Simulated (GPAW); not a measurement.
An input for GPAW 26.7.0 (HfS2 (1T monolayer)):

```python
import json
import numpy as np
from gpaw.mpi import world
from gpaw.response.g0w0 import G0W0

gw = G0W0('full.gpw',
    filename='gw',
    kpts=[0, 18],
    bands=(10, 14),
    ecut=30,
    nbands=58,
    truncation='2D',
    integrate_gamma='sphere',
    q0_correction=True,
    frequencies={'type': 'nonlinear', 'domega0': 0.15, 'omega2': 15.0},
    eta=0.1,
    nblocksmax=True)
gw.calculate()
res = {mode: {k: v for k, v in r.items() if k != 'sigma_eskwn'}
       for mode, r in gw.all_results.items()}

if world.rank == 0:
    with open('result.json', 'w') as f:
        json.dump(res, f, default=lambda x: x.tolist())
```

```sh
mpirun -n 16 gpaw python run.py
```

The stored states that it reads are on a 12×12×1 mesh. The cell holds 3 atoms: 1 Hf and 2 S. Its edges and angles: a = 3.565 Å, b = 3.565 Å, c = 14.300 Å, α = 90.0°, β = 90.0°, γ = 120.0°. Vacuum lies along c.

Question: How long will it take on 16 MPI ranks of Arm Neoverse V2, shared host, and how much memory?

It took 80 s; on shared hardware allow 40 s to 2.7 min. Peak host memory was 4.8 GiB.

The screening grows as filled bands × empty bands × pairs of k points, times the square of the screening basis for the matrix.

[Paths, hosts, dates, memory and timing lines, banners, echoed tables and standing remarks are left out of the program output.]

[Logs are printed without paths, hosts, clocks, repeated set-up lines and the standing remarks that a program may print on its own settings, such as how far it seeks lower states.]

[Runs of the session that timed out or met a known fault of the program may be left out.]

[Hosts, paths, dates, database ids (printed as entryN), source tags and the programs' standing remarks are cut or masked in the printed files.]
